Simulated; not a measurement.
# armchair GaN nanoribbon (N = 3, H edges): bands under strain

Aim: is the armchair GaN nanoribbon (N = 3, H edges) a metal or a semiconductor?

Program: an electronic-structure code. Level of theory: DFT PBE, plane waves, PAW; relaxation of a wire's period, in the first sound run; inputs show where later runs differ. Results are calculated unless marked as measured.

## 1. Set-up

The cell holds 10 atoms: 3 Ga, 3 N and 4 H. Cell: a = 12.854 Å, b = 7.000 Å, c = 5.550 Å, α = 90.0°, β = 90.0°, γ = 90.0°. Vacuum lies along a and b. The structure's axis is c.

## 2. Relaxing the period

Band widths follow the bond lengths, so the wire is relaxed first. The atoms and the third cell vector are free; the box across stays fixed as vacuum. A Fermi-Dirac smearing is set since the result may be a metal. The pressure printed is a third of the stress's trace over the whole box, vacuum included; only the stress along the axis is relaxed.

Contents of input.yaml:

```yaml
crystal:
  lattice:
    - [12.854, 0.0, 0.0]
    - [0.0, 7.0, 0.0]
    - [0.0, 0.0, 5.55]
  atoms:
    - { symbol: Ga, position: [0.375371003, 0.5, 0.0] }
    - { symbol: Ga, position: [0.624654805, 0.5, 0.0] }
    - { symbol: "N", position: [0.375371003, 0.5, 0.333333333] }
    - { symbol: "N", position: [0.624654805, 0.5, 0.333333333] }
    - { symbol: H, position: [0.306649522, 0.5, 0.425225225] }
    - { symbol: H, position: [0.693376285, 0.5, 0.425225225] }
    - { symbol: Ga, position: [0.500012904, 0.5, 0.5] }
    - { symbol: "N", position: [0.500012904, 0.5, 0.833333333] }
    - { symbol: H, position: [0.272288782, 0.5, 0.862162162] }
    - { symbol: H, position: [0.727737026, 0.5, 0.862162162] }
kpoints:
  mp_grid: { grid: [1, 1, 15] }
scf:
  occupations: { method: fermi_dirac, width: 0.05 }
hamiltonian:
  xc: pbe
relax:
  cell: { fix: [a, b, alpha, beta, gamma] }
  max_steps: 45
  f_tol: 0.03
```

On the command line:

```console
$ dft run input.yaml --threads 4 --pin off --max-ram 16384MiB --backend cpu --events-out ev --progress --plain --runs-dir out
```

Numbers of over 12 decimals in the logs are rounded to 6 here.

The log of the run:

```text
Engine: dft, aarch64-unknown-linux-gnu
Pseudopotentials: kind: paw
Pseudopotential: Ga, paw, valence charge 13, recommended cutoff 420 eV (normal), Ga.paw
Pseudopotential: N, paw, valence charge 5, recommended cutoff 420 eV (normal), N.paw
Pseudopotential: H, paw, valence charge 1, recommended cutoff 420 eV (normal), H.paw
Functional definition: PBE
  parameter kappa = 0.804
  parameter beta = 0.066725
  exchange = pbe_x(kappa = kappa, mu = beta*pi^2/3)
  correlation = pbe_c(beta = beta)
Crystal: 10 atoms, lattice volume = 499.378 Å³
Basis set: ecut = 420 eV, 9743 PW (Γ), exchange–correlation on 180×96×80 points (8 copies of the dense FFT grid, shifted against one another)
Bands: 39, of which v1, the nominal top of the filled ones, is band 29 counted from 1 (28 counted from 0)
Symmetry: 4 space group operations
Space group: Pmm2 (ITA 25), of the structure as read, at distance tolerance 7.9e-5 Å
k-points: 8 of 15 (time reversal used)
Non-local potential: Ga, projectors of the file, l = 0: 2, l = 1: 2, l = 2: 3, l = 3: 1
Non-local potential: N, projectors of the file, l = 0: 2, l = 1: 2, l = 2: 1
Non-local potential: H, projectors of the file, l = 0: 2, l = 1: 1
PAW form: soft (Blöchl's): semilocal exchange-correlation on the pseudo side does not see the compensation charge
PAW one-centre angular grid: Ga, 590 points (default); XC on 64 Gauss nodes
PAW one-centre angular grid: N, 110 points (default); XC on 64 Gauss nodes
PAW one-centre angular grid: H, 110 points (default); XC on 64 Gauss nodes
Initial density: superposition of atomic densities (neutral atoms: chi_scale 0, normalization atom), corrected by the library's trained network
Initial wavefunctions: pseudopotential atomic-orbital guess
Functional: x = pbe(κ = 0.804, μ = 0.219515), c = pbe(β = 0.066725)
SCF iter   1: F=—  HF=-12564.855835 eV  |F-HF|=—  |Δ(HF+E_count)|=         —  Δρ=1.85e-3  dr2=1.35e-2  ethr=1.77e-3  ⟨swp⟩=8.2  Hψ=1604  notcnv=0  defer=4
preconditioner: auto → Resta (q_TF=auto, 1.906 Å⁻¹)  ε∞=1.7  [insulator: Δε(μ)=3.562 eV  Ē_g=14.808 eV  σ=0.050 eV  W_gap=1.00  n_scr=60 (ndim 8)  ℏωp=12.7 eV  f_vac=0.691  D(μ)=0.00/eV (n_scr^D=0)  ε∞_Penn≈1.7  vacuum switching on, ρ_ref=1.6e-2 e/Å³]
SCF iter   2: F=—  HF=-12564.863727 eV  |F-HF|=—  |Δ(HF+E_count)|=   7.89e-3  Δρ=9.41e-4  dr2=4.41e-3  ethr=2.32e-5  ⟨swp⟩=2.1  Hψ=579  notcnv=0  defer=20
SCF iter   3: F=—  HF=-12564.865734 eV  |F-HF|=—  |Δ(HF+E_count)|=   2.01e-3  Δρ=5.14e-4  dr2=1.11e-3  ethr=7.60e-6  ⟨swp⟩=2.0  Hψ=523  notcnv=0  defer=20
SCF iter   4: F=—  HF=-12564.866502 eV  |F-HF|=—  |Δ(HF+E_count)|=   7.68e-4  Δρ=2.00e-4  dr2=1.98e-4  ethr=1.92e-6  ⟨swp⟩=2.0  Hψ=456  notcnv=0  defer=20
SCF iter   5: F=—  HF=-12564.866611 eV  |F-HF|=—  |Δ(HF+E_count)|=   1.09e-4  Δρ=4.58e-5  dr2=1.17e-5  ethr=3.42e-7  ⟨swp⟩=2.0  Hψ=484  notcnv=0  defer=20
SCF iter   6: F=—  HF=-12564.866541 eV  |F-HF|=—  |Δ(HF+E_count)|=   7.05e-5  Δρ=1.78e-5  dr2=1.38e-6  ethr=2.02e-8  ⟨swp⟩=2.9  Hψ=565  notcnv=0  defer=20
SCF iter   7: F=—  HF=-12564.866541 eV  |F-HF|=—  |Δ(HF+E_count)|=   8.67e-7  Δρ=6.63e-6  dr2=1.86e-7  ethr=2.39e-9  ⟨swp⟩=2.0  Hψ=522  notcnv=0  defer=20
SCF iter   8: F=-12564.866542 eV  HF=-12564.866542 eV  |F-HF|=3.88e-8  |Δ(HF+E_count)|=   1.32e-7  Δρ=1.98e-6  dr2=1.89e-8  ethr=1.72e-10  ⟨swp⟩=4.8  Hψ=1054  notcnv=0
SCF 1 converged in 8 iterations: F = -12564.866542 eV  dr2 = 1.89e-8
  greatest PAW one-centre occupation: 0.996 electrons in one spin orbital (limit 2), on the Ga atom at site 6 (counted from 0), in its partial waves of l = 2
relax step   1: F+E_penalty+E_count = -12564.86654166 eV  Δ(F+E_penalty+E_count) = +0.000e0 eV  max|allowed force component| = 6.385e-1 eV/Å  Δτ_max = 0.0000 Å  P = -0.002 GPa  Ω = 499.378 Å³  fix = [a, b, alpha, beta, gamma]  reactions: a -0.075, b +0.126 GPa  (8 SCF iters, dr2 threshold 1.00e-7 eV, accepted)
Crystal: 10 atoms, lattice volume = 500.686 Å³
Basis set: ecut = 420 eV, 9775 PW (Γ), exchange–correlation on 180×96×80 points (8 copies of the dense FFT grid, shifted against one another)
Initial density: handed on by an earlier stage of this run
Initial wavefunctions: those handed on with the density
iter 1 solved again at ethr=1.25e-4 eV; its pass at ethr=3.10e-3 eV (dr2=7.25e-2 eV) is discarded
SCF iter   1: F=—  HF=-12564.982160 eV  |F-HF|=—  |Δ(HF+E_count)|=         —  Δρ=4.16e-3  dr2=7.81e-2  ethr=1.25e-4  ⟨swp⟩=2.1  Hψ=1550  notcnv=0
preconditioner: auto → Resta (q_TF=auto, 1.905 Å⁻¹)  ε∞=1.7  [insulator: Δε(μ)=3.646 eV  Ē_g=14.808 eV  σ=0.050 eV  W_gap=1.00  n_scr=60 (ndim 8)  ℏωp=12.6 eV  f_vac=0.692  D(μ)=0.00/eV (n_scr^D=0)  ε∞_Penn≈1.7  vacuum switching on, ρ_ref=1.6e-2 e/Å³]
SCF iter   2: F=—  HF=-12564.961628 eV  |F-HF|=—  |Δ(HF+E_count)|=   2.05e-2  Δρ=1.94e-3  dr2=9.91e-3  ethr=1.25e-4  ⟨swp⟩=2.8  Hψ=498  notcnv=0
SCF iter   3: F=—  HF=-12564.960714 eV  |F-HF|=—  |Δ(HF+E_count)|=   9.13e-4  Δρ=9.48e-4  dr2=3.34e-3  ethr=1.71e-5  ⟨swp⟩=2.0  Hψ=544  notcnv=0
SCF iter   4: F=—  HF=-12564.960246 eV  |F-HF|=—  |Δ(HF+E_count)|=   4.68e-4  Δρ=3.34e-4  dr2=2.80e-4  ethr=5.75e-6  ⟨swp⟩=2.0  Hψ=434  notcnv=0
SCF iter   5: F=—  HF=-12564.960241 eV  |F-HF|=—  |Δ(HF+E_count)|=   4.86e-6  Δρ=1.34e-4  dr2=8.46e-5  ethr=4.83e-7  ⟨swp⟩=2.0  Hψ=540  notcnv=0
SCF iter   6: F=—  HF=-12564.960232 eV  |F-HF|=—  |Δ(HF+E_count)|=   9.12e-6  Δρ=2.51e-5  dr2=2.25e-6  ethr=1.46e-7  ⟨swp⟩=2.0  Hψ=433  notcnv=0
SCF iter   7: F=-12564.960233 eV  HF=-12564.960234 eV  |F-HF|=1.14e-7  |Δ(HF+E_count)|=   1.39e-6  Δρ=8.38e-6  dr2=2.55e-7  ethr=1.72e-9  ⟨swp⟩=5.0  Hψ=1101  notcnv=0
SCF 2 converged in 7 iterations: F = -12564.960233 eV  dr2 = 2.55e-7
relax step   2: F+E_penalty+E_count = -12564.96023347 eV  Δ(F+E_penalty+E_count) = -9.369e-2 eV  max|allowed force component| = 2.465e-1 eV/Å  Δτ_max = 0.0474 Å  P = -0.016 GPa  Ω = 500.686 Å³  energy of the carried Pulay correction = -6.694e-4 eV  fix = [a, b, alpha, beta, gamma]  reactions: a -0.058, b +0.125 GPa  (7 SCF iters, dr2 threshold 1.00e-6 eV, accepted)
Crystal: 10 atoms, lattice volume = 502.442 Å³
Basis set: ecut = 420 eV, 9835 PW (Γ), exchange–correlation on 180×96×80 points (8 copies of the dense FFT grid, shifted against one another)
iter 1 solved again at ethr=2.48e-5 eV; its pass at ethr=3.10e-3 eV (dr2=1.44e-2 eV) is discarded
SCF iter   1: F=—  HF=-12564.971390 eV  |F-HF|=—  |Δ(HF+E_count)|=         —  Δρ=1.76e-3  dr2=1.20e-2  ethr=2.48e-5  ⟨swp⟩=2.2  Hψ=1526  notcnv=0
preconditioner: auto → Resta (q_TF=auto, 1.904 Å⁻¹)  ε∞=1.7  [insulator: Δε(μ)=3.631 eV  Ē_g=14.794 eV  σ=0.050 eV  W_gap=1.00  n_scr=60 (ndim 8)  ℏωp=12.6 eV  f_vac=0.691  D(μ)=0.00/eV (n_scr^D=0)  ε∞_Penn≈1.7  vacuum switching on, ρ_ref=1.6e-2 e/Å³]
SCF iter   2: F=—  HF=-12564.968398 eV  |F-HF|=—  |Δ(HF+E_count)|=   2.99e-3  Δρ=7.41e-4  dr2=1.31e-3  ethr=2.07e-5  ⟨swp⟩=2.0  Hψ=400  notcnv=0
SCF iter   3: F=—  HF=-12564.968399 eV  |F-HF|=—  |Δ(HF+E_count)|=   1.05e-6  Δρ=3.86e-4  dr2=6.75e-4  ethr=2.27e-6  ⟨swp⟩=2.0  Hψ=544  notcnv=0
SCF iter   4: F=—  HF=-12564.968279 eV  |F-HF|=—  |Δ(HF+E_count)|=   1.20e-4  Δρ=1.35e-4  dr2=4.94e-5  ethr=1.16e-6  ⟨swp⟩=2.0  Hψ=400  notcnv=0
SCF iter   5: F=—  HF=-12564.968288 eV  |F-HF|=—  |Δ(HF+E_count)|=   8.73e-6  Δρ=4.28e-5  dr2=8.91e-6  ethr=8.52e-8  ⟨swp⟩=2.0  Hψ=492  notcnv=0
SCF iter   6: F=-12564.968288 eV  HF=-12564.968287 eV  |F-HF|=9.16e-8  |Δ(HF+E_count)|=   4.89e-7  Δρ=1.09e-5  dr2=4.31e-7  ethr=1.72e-9  ⟨swp⟩=3.1  Hψ=1191  notcnv=0
SCF 3 converged in 6 iterations: F = -12564.968288 eV  dr2 = 4.31e-7
relax step   3: F+E_penalty+E_count = -12564.96828757 eV  Δ(F+E_penalty+E_count) = -8.054e-3 eV  max|allowed force component| = 1.047e-1 eV/Å  Δτ_max = 0.0226 Å  P = +0.034 GPa  Ω = 502.442 Å³  energy of the carried Pulay correction = -1.566e-3 eV  fix = [a, b, alpha, beta, gamma]  reactions: a +0.033, b +0.123 GPa  (6 SCF iters, dr2 threshold 1.00e-6 eV, accepted)
[...]
relax step   4: F+E_penalty+E_count = -12564.96869921 eV  Δ(F+E_penalty+E_count) = -4.116e-4 eV  max|allowed force component| = 4.789e-2 eV/Å  Δτ_max = 0.0061 Å  P = +0.047 GPa  Ω = 503.017 Å³  energy of the carried Pulay correction = -1.859e-3 eV  fix = [a, b, alpha, beta, gamma]  reactions: a +0.020, b +0.122 GPa  (5 SCF iters, dr2 threshold 6.85e-7 eV, accepted)
[...]
relax step   5: F+E_penalty+E_count = -12564.96858873 eV  Δ(F+E_penalty+E_count) = +1.105e-4 eV  max|allowed force component| = 1.602e-2 eV/Å  Δτ_max = 0.0046 Å  P = +0.045 GPa  Ω = 503.410 Å³  energy of the carried Pulay correction = -2.058e-3 eV  fix = [a, b, alpha, beta, gamma]  reactions: a +0.014, b +0.122 GPa  (5 SCF iters, dr2 threshold 1.43e-7 eV, accepted)
Initial wavefunctions: pseudopotential atomic-orbital guess (no wavefunctions were taken with the density)
iter 1 solved again at ethr=2.62e-7 eV; its pass at ethr=3.10e-3 eV (dr2=1.52e-4 eV) is discarded
SCF iter   1: F=—  HF=-12564.964982 eV  |F-HF|=—  |Δ(HF+E_count)|=         —  Δρ=1.10e-4  dr2=1.87e-6  ethr=2.62e-7  ⟨swp⟩=3.1  Hψ=2492  notcnv=0
preconditioner: auto → Resta (q_TF=auto, 1.903 Å⁻¹)  ε∞=1.7  [insulator: Δε(μ)=3.640 eV  Ē_g=14.781 eV  σ=0.050 eV  W_gap=1.00  n_scr=60 (ndim 8)  ℏωp=12.6 eV  f_vac=0.691  D(μ)=0.00/eV (n_scr^D=0)  ε∞_Penn≈1.7  vacuum switching on, ρ_ref=1.6e-2 e/Å³]
SCF iter   2: F=—  HF=-12564.968818 eV  |F-HF|=—  |Δ(HF+E_count)|=   3.84e-3  Δρ=5.52e-5  dr2=5.64e-7  ethr=3.22e-9  ⟨swp⟩=2.0  Hψ=613  notcnv=0
SCF iter   3: F=—  HF=-12564.970294 eV  |F-HF|=—  |Δ(HF+E_count)|=   1.48e-3  Δρ=2.18e-5  dr2=1.39e-7  ethr=9.72e-10  ⟨swp⟩=2.4  Hψ=545  notcnv=0
SCF iter   4: F=—  HF=-12564.970705 eV  |F-HF|=—  |Δ(HF+E_count)|=   4.11e-4  Δρ=2.21e-6  dr2=2.13e-8  ethr=2.40e-10  ⟨swp⟩=3.0  Hψ=601  notcnv=0
SCF iter   5: F=—  HF=-12564.970710 eV  |F-HF|=—  |Δ(HF+E_count)|=   4.93e-6  Δρ=1.76e-6  dr2=1.90e-8  ethr=3.67e-11  ⟨swp⟩=2.4  Hψ=531  notcnv=0
SCF iter   6: F=—  HF=-12564.970710 eV  |F-HF|=—  |Δ(HF+E_count)|=   6.91e-7  Δρ=2.55e-7  dr2=3.73e-10  ethr=3.28e-11  ⟨swp⟩=2.0  Hψ=434  notcnv=0
SCF iter   7: F=-12564.970711 eV  HF=-12564.970711 eV  |F-HF|=9.09e-12  |Δ(HF+E_count)|=   1.24e-8  Δρ=6.04e-8  dr2=2.53e-11  ethr=1.00e-12  ⟨swp⟩=5.0  Hψ=1094  notcnv=0
SCF 6 converged in 7 iterations: F = -12564.970711 eV  dr2 = 2.53e-11
relax step   6: F+E_penalty+E_count = -12564.97071050 eV  Δ(F+E_penalty+E_count) = -2.122e-3 eV  max|allowed force component| = 1.546e-2 eV/Å  Δτ_max = 0.0000 Å  P = +0.050 GPa  Ω = 503.410 Å³  fix = [a, b, alpha, beta, gamma]  reactions: a +0.012, b +0.132 GPa  stress off target by 5.15e-3 GPa on what of the cell is left free  SCF on the basis re-selected at this cell (its energy is not comparable with the rows above)  (7 SCF iters)
basis re-selected at this cell: Δ(F+E_penalty+E_count) = -2.122e-3 eV, ΔP = +0.005 GPa vs the last step (what re-selecting the basis moved, of the pressure what is left beyond the Pulay correction that the steps carried, after the strain that the cell walked since its last selection, with what the two solves' SCF thresholds leave and, on support functions, any second-order correction that the steps lacked; it is no m [...]
SCF converged after 7 iterations
Free energy (F): -12564.970711 eV
Harris-Foulkes:  -12564.970711 eV  (|F-HF|=9.09e-12)
Internal energy: -12564.970711 eV  (E = F + TS)
E sigma→0 (E₀):  -12564.970711 eV
Fermi energy:    -1.508373 eV
--- Per-component energies (eV) ---
  E_band       = -733.668411
  E_kinetic    = 789.092995
  E_local      = -17993.051564  (includes V_loc(G=0)·N_el)
  E_nonlocal   = 1421.771679
  E_hartree    = 8395.168219
  E_xc         = -418.352835
  E_vxc        = -442.421034  (∫ρ·V_xc dr)
  E_paw        = -6354.391569  (= ΣΔE_a)
  E_vpaw       = -1299.392224  (= ΣTr[D̂ρ^β])
  E_aug_tail   = -0.005175  (compensation charges beyond the density's cutoff)
  E_ewald      = 1594.797540
  E_smearing   = -0.000000  (= −TS)
  E_closure    = 0.000000  (closes the sum)
  Σ components = -12564.970711   (vs F -12564.970711, Δ=0.00e0)
--- Forces (eV/Å), atoms counted from 1 ---
  atom   1  Ga     0.00023399    -0.00000000     0.00421841
  atom   2  Ga    -0.00023399     0.00000000     0.00421841
  atom   3  N      0.01176545    -0.00000000    -0.01545496
  atom   4  N     -0.01176545     0.00000000    -0.01545496
  atom   5  H     -0.01230376     0.00000000     0.01092400
  atom   6  H      0.01230376    -0.00000000     0.01092400
  atom   7  Ga     0.00000000    -0.00000000    -0.00052201
  atom   8  N     -0.00000000     0.00000000    -0.00072429
  atom   9  H     -0.00060783     0.00000000     0.00093588
  atom  10  H      0.00060783    -0.00000000     0.00093588
  max |Σ_I F_I| component: 3.58e-7 eV/Å
--- Stress (GPa, compression-positive) ---
        0.011623      -0.000000      -0.000000
       -0.000000       0.131934       0.000000
       -0.000000       0.000000       0.005146
  P = ⅓ Tr σ = 0.0496 GPa (0.496 kbar)
--- Relaxed structure (5 steps of the walk, 5 accepted, 1 SCFs on fresh bases) ---
  F+E_penalty+E_count = -12564.97071050 eV   max|allowed force component| = 1.546e-2 eV/Å   (the final SCF, on the basis selected at the relaxed cell)
  cell:  # Å, volume = 503.4099 Å³
    - [12.854, 0.0, 0.0]
    - [0.0, 7.0, 0.0]
    - [0.0, 0.0, 5.594811]
  atoms:
    - { symbol: Ga, position: [0.373815, 0.500000, 0.00116778] }
    - { symbol: Ga, position: [0.626211, 0.500000, 0.00116778] }
    - { symbol: N, position: [0.380439, 0.500000, 0.328565] }
    - { symbol: N, position: [0.619586, 0.500000, 0.328565] }
    - { symbol: H, position: [0.311496, 0.500000, 0.418013] }
    - { symbol: H, position: [0.688530, 0.500000, 0.418013] }
    - { symbol: Ga, position: [0.5000129039, 0.500000, 0.509827] }
    - { symbol: N, position: [0.5000129039, 0.500000, 0.840743] }
    - { symbol: H, position: [0.268378, 0.500000, 0.864356] }
    - { symbol: H, position: [0.731648, 0.500000, 0.864356] }
```

Elapsed: 35 s, on 4 threads of Arm Neoverse N1, shared host; peak memory 0.82 GiB.

The steps of the relaxation:

```
step  energy less that of the first step (eV)  largest force component (eV/Å)  pressure (GPa)  volume (Å³)
   1                                   0.0000                          0.6385            0.00       499.38
   2                                  -0.0937                          0.2465           -0.02       500.69
   3                                  -0.1017                          0.1047            0.03       502.44
   4                                  -0.1022                          0.0479            0.05       503.02
   5                                  -0.1020                          0.0160            0.04       503.41
  6*                                  -0.1042                          0.0155            0.05       503.41
```

Relaxation steps marked * repeat the geometry before them on a plane-wave basis chosen anew for their cell, so energy and pressure can jump there.

The run keeps the 4 symmetry operations that it works with, so distortions that break them were not tested.

```
cell as run  before  after  change
      c (Å)   5.550  5.595  +0.8 %
```

The atoms that moved most (Å, along periodic axes as changes of fractional coordinates times the final cell, across vacuum about the mean position):

```
atom      dx     dy      dz  length
  H5   0.062  0.000  -0.040   0.074
  H6  -0.062  0.000  -0.040   0.074
  N4  -0.065  0.000  -0.027   0.070
  N3   0.065  0.000  -0.027   0.070
 Ga7   0.000  0.000   0.055   0.055
  H9  -0.050  0.000   0.012   0.052
 H10   0.050  0.000   0.012   0.052
  N8   0.000  0.000   0.041   0.041
```

Final coordinates:

```cif
data_structure
_symmetry_space_group_name_H-M 'P 1'
_symmetry_Int_Tables_number 1
_cell_length_a 12.8540
_cell_length_b 7.0000
_cell_length_c 5.5948
_cell_angle_alpha 90.000
_cell_angle_beta 90.000
_cell_angle_gamma 90.000
_cell_volume 503.41
loop_
_atom_site_label
_atom_site_type_symbol
_atom_site_fract_x
_atom_site_fract_y
_atom_site_fract_z
_atom_site_occupancy
Ga1 Ga 0.37381 0.50000 0.00117 1
Ga2 Ga 0.62621 0.50000 0.00117 1
N3 N 0.38044 0.50000 0.32857 1
N4 N 0.61959 0.50000 0.32857 1
H5 H 0.31150 0.50000 0.41801 1
H6 H 0.68853 0.50000 0.41801 1
Ga7 Ga 0.50001 0.50000 0.50983 1
N8 N 0.50001 0.50000 0.84074 1
H9 H 0.26838 0.50000 0.86436 1
H10 H 0.73165 0.50000 0.86436 1
```

Numbers from this step:

```yaml
cell_length_along_the_wire: 5.595 Å
```

The cell's length comes to 5.595 Å with spin left out.

## 3. Bands of the perfect wire

This step: DFT PBE, plane waves, PAW; bands of a perfect wire.

At the relaxed period the bands are computed along the axis; those that cross an energy going forward count the channels that a perfect wire would open there.

Contents of input.yaml:

```yaml
crystal:
  lattice:
    - [12.854, 0.0, 0.0]
    - [0.0, 7.0, 0.0]
    - [0.0, 0.0, 5.5948109385]
  atoms:
    - { symbol: Ga, position: [0.373814933, 0.5, 0.001167779] }
    - { symbol: Ga, position: [0.626210875, 0.5, 0.001167779] }
    - { symbol: "N", position: [0.380439391, 0.5, 0.328565232] }
    - { symbol: "N", position: [0.619586417, 0.5, 0.328565232] }
    - { symbol: H, position: [0.31149599, 0.5, 0.418013336] }
    - { symbol: H, position: [0.688529817, 0.5, 0.418013336] }
    - { symbol: Ga, position: [0.500012904, 0.5, 0.509827409] }
    - { symbol: "N", position: [0.500012904, 0.5, 0.840742552] }
    - { symbol: H, position: [0.268377721, 0.5, 0.864356058] }
    - { symbol: H, position: [0.731648087, 0.5, 0.864356058] }
kpoints:
  mp_grid: { grid: [1, 1, 15] }
  band_path: { path: ["Γ", Z], npoints: 90 }
scf:
  occupations: { method: fermi_dirac, width: 0.05 }
hamiltonian:
  xc: pbe
output:
  dos: { e_range: [-5, 4] }
  write_potential: true
  write_density: true
  volumetric_format: npy
```

The log of the run:

```text
[...]
Crystal: 10 atoms, lattice volume = 503.410 Å³
Basis set: ecut = 420 eV, 9851 PW (Γ)
Bands: 39, of which v1, the nominal top of the filled ones, is band 29 counted from 1 (28 counted from 0)
Symmetry: 4 space group operations
[...]
k-points: 8 of 15 (time reversal used)
[...]
SCF iter   1: F=—  HF=-12564.958985 eV  |F-HF|=—  |Δ(HF+E_count)|=         —  Δρ=1.77e-3  dr2=1.22e-2  ethr=1.77e-3  ⟨swp⟩=7.9  Hψ=1608  notcnv=0  defer=4
[...]
SCF iter   8: F=-12564.970697 eV  HF=-12564.970697 eV  |F-HF|=3.50e-8  |Δ(HF+E_count)|=   1.83e-7  Δρ=1.82e-6  dr2=1.29e-8  ethr=1.72e-10  ⟨swp⟩=11.8  Hψ=1173  notcnv=0
SCF 1 converged in 8 iterations: F = -12564.970697 eV  dr2 = 1.29e-8
[...]
NSCF: frozen V_eff on 91 k-points
WARN: The output density's exchange-correlation potential varies sharply where the density is thin. Do not read a vacuum level from v_tot or v_xc, or from such a field of the output density. On a cell that repeats whose density bears no net charge and no dipole along the vacuum's axis use v_es (v_loc + v_h of the components); under efield.dipole_correction with no amplitude use v_es + v_field, which holds any externa [...]
SCF converged after 8 iterations
Free energy (F): -12564.970697 eV
[...]
Internal energy: -12564.970697 eV  (E = F + TS)
E sigma→0 (E₀):  -12564.970697 eV
Fermi energy:    -1.508546 eV
[...]
--- Band table (eV; the first three rows and the last of 8) ---
  k-point 0: bands = [... 25 lower, -4.5053, -4.4197, -3.6843, -3.3130, 0.3226, 1.2764, 1.3256, 1.3266, ... 6 higher]
  k-point 1: bands = [... 25 lower, -4.5167, -4.4339, -3.6813, -3.3401, 0.3299, 1.2626, 1.3389, 1.3431, ... 6 higher]
  k-point 2: bands = [... 25 lower, -4.5569, -4.4750, -3.6729, -3.4188, 0.3555, 1.2239, 1.3741, 1.3936, ... 6 higher]
  k-point 7: bands = [... 25 lower, -4.8465, -4.4502, -4.2418, -3.6145, 0.9705, 0.9955, 1.3944, 1.4266, ... 6 higher]
```

Wall time 42 s (4 threads); peak memory 1.3 GiB.

Numbers from this step:

* band gap: 3.636 eV

Electronic bands along the path, in eV, zero at the Fermi level:

```
  point  band 26  band 27  band 28  band 29  band 30  band 31  band 32  band 33
      Γ    -3.00    -2.91    -2.18    -1.80     1.83     2.78     2.83     2.84
halfway    -3.23    -3.09    -2.15    -2.14     1.98     2.63     2.98     3.04
      Z    -3.35    -2.89    -2.79    -2.11     2.48     2.54     2.87     2.92
```

The gap is 3.64 eV, with spin left out.

The path shows a direct gap of 3.64 eV (valence top at Γ, conduction bottom at Γ).

[end of part 1 of 3]

[Logs are printed without paths, hosts, clocks, repeated set-up lines and the standing remarks that a program may print on its own settings, such as how far it seeks lower states.]

[Hosts, paths, dates, database ids (printed as entryN), source tags and the programs' standing remarks are cut or masked in the printed files.]
